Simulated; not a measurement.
**SiC/AlN/NbC: a contact from a semiconductor to a metal**

Wanted: barrier heights, local density of states and T(E) for SiC/AlN/NbC. The semiconductor is SiC zinc blende(111), undoped, with its far face capped by hydrogen, and the metal is NbC rock salt(111), with AlN zinc blende(111) between them (whole bilayers). After relaxation the nearest pair at the metal is Nb–Al at 3.16 Å, at a slant. The common net has a side of 3.104 Å, which strains the semiconductor by +0.2 %, the layer between by -0.2 % and the metal by -2.5 %, against typed lattice constants near PBE's. The first steps treat the bulk crystals alone.

Main program and level: unnamed code; PBE DFT, plane waves, PAW files, in the first sound run; inputs show where later runs differ.

## 1. Starting point

Symmetry: R3m, No. 160, trigonal system. Conventional cell: a = 3.104 Å, b = 3.104 Å, c = 7.575 Å, α = 90.00°, β = 90.00°, γ = 120.00°. Si has 4 C at 1.89 to 1.90 Å nearest. C has 4 Si at 1.89 to 1.90 Å nearest. Farther neighbours are not listed.

## 2. The strained electrode, electrode SiC zinc blende(111)

The electrode is held to the junction's net and relaxed along the normal; its spacing is used for the ideal lead layers.

Input file input.yaml:

```yaml
crystal:
  lattice:
    - [3.104, 0.0, 0.0]
    - [-1.552, 2.6881428533, 0.0]
    - [0.0, 0.0, 7.574599]
  atoms:
    - { symbol: Si, position: [0.0, 0.0, 0.0] }
    - { symbol: C, position: [0.0, 0.0, 0.25] }
    - { symbol: Si, position: [0.3333333333, 0.6666666667, 0.3333333333] }
    - { symbol: C, position: [0.3333333333, 0.6666666667, 0.5833333333] }
    - { symbol: Si, position: [0.6666666667, 0.3333333333, 0.6666666667] }
    - { symbol: C, position: [0.6666666667, 0.3333333333, 0.9166666667] }
kpoints:
  mp_grid: { grid: [12, 12, 4] }
scf:
  occupations: { method: fermi_dirac, width: 0.1 }
  max_iter: 150
hamiltonian:
  xc: pbe
relax:
  f_tol: 0.01
  max_steps: 40
  cell: { fix: [a, b, angles] }
```

The run is started by

```console
> dft run input.yaml --threads 4 --pin off --max-ram 16384MiB --backend cpu --events-out ev --progress --plain --runs-dir out
```

Planned after this: the strained electrode, electrode NbC rock salt(111); relaxing the interfaces; T(E) from the semiconductor into the metal, atomic planes in the barrier 4, gap between the electrodes 7.71 Å; T(E) from the semiconductor into the metal, atomic planes in the barrier 6, gap between the electrodes 10.27 Å; T(E) from the semiconductor into the metal, atomic planes in the barrier 8, gap between the electrodes 12.83 Å; side by side; the first cell with another functional; A check of the settings. Settings of the main run: atomic planes in the barrier 4, cutoff 420 eV, 12×12×1 k-mesh, Fermi-Dirac occupations, smearing width 0.1 eV, left electrode SiC zinc blende(111), right electrode NbC rock salt(111), barrier AlN zinc blende(111), barrier faces whole bilayers, net side 3.104 Å, left strain 0.0022, right strain -0.0245, barrier strain -0.0023, gap between the electrodes 7.71 Å, lead length (16.88, 15.69) Å, alignment non-magnetic.

**Question.** What will these runs give for the valence edge of the semiconductor lead against the Fermi level, 4 planes; and valence edge of the semiconductor lead against the Fermi level, LDA?

The metal's Fermi level lies at the conduction edge of the semiconductor (edges at -1.50 and -0.10 eV), so no Schottky barrier is left for electrons in the semiconductor, and the layer between limits the current. The edges are read from the typed mesh and energy grid, to 0.05 eV at best; the semiconductor's potential still steps by 100 meV a period, so they depend on where the lead is cut. Adding 4 atomic planes to the layer under the metal moves the conduction edge by +0.00 eV, about one grid step or less. LDA moves the edges to -1.45 and -0.10 eV, 1.35 eV apart on the grid against 1.40 eV.

```
valence edge of the semiconductor lead against the Fermi level, 4 planes : -1.50 eV
valence edge of the semiconductor lead against the Fermi level, 6 planes : -1.55 eV
valence edge of the semiconductor lead against the Fermi level, 8 planes : -1.55 eV
valence edge of the semiconductor lead against the Fermi level, LDA      : -1.45 eV
```

The semiconductor is undoped and only a few nanometres thick, with its far face capped by hydrogen. A semilocal functional narrows gaps, and the two barriers add up to the gap, so their sum is too small. No spin-orbit coupling, phonons, disorder or image charges enter; the interfaces are ordered, one cell wide and lattice-matched by strain. Semilocal gaps are too small, which can bring a band edge of the barrier nearer to the Fermi level than it is.

Measured cost of this study's runs, whether or not they are used above (cutoff 420 eV), all on 4 threads of Arm Neoverse V2, shared host:

| run | level | formula | atoms | k-mesh | wall time |
| --- | --- | --- | --- | --- | --- |
| cell relaxation | PBE | SiC | 6 | 12×12×4 | 9.8 s |
| cell relaxation | PBE | NbC | 6 | 12×12×4 | 5.3 s |
| relaxation of atoms | PBE | Nb3Al3Si3HC5N3 | 18 | 8×8×1 | 31 s |
| SCF, transmission and DOS | PBE | Nb7Al2Si7HC13N2 | 32 | 12×12×1 | 2.6 min |
| SCF, transmission and DOS | PBE | Nb7Al3Si7HC13N3 | 34 | 12×12×1 | 2.9 min |
| SCF, transmission and DOS | PBE | Nb7Al4Si7HC13N4 | 36 | 12×12×1 | 3.5 min |
| SCF, transmission and DOS | LDA | Nb7Al2Si7HC13N2 | 32 | 12×12×1 | 2.3 min |

[Logs are printed without paths, hosts, clocks, repeated set-up lines and the standing remarks that a program may print on its own settings, such as how far it seeks lower states.]

[Hosts, paths, dates, database ids (printed as entryN), source tags and the programs' standing remarks are cut or masked in the printed files.]
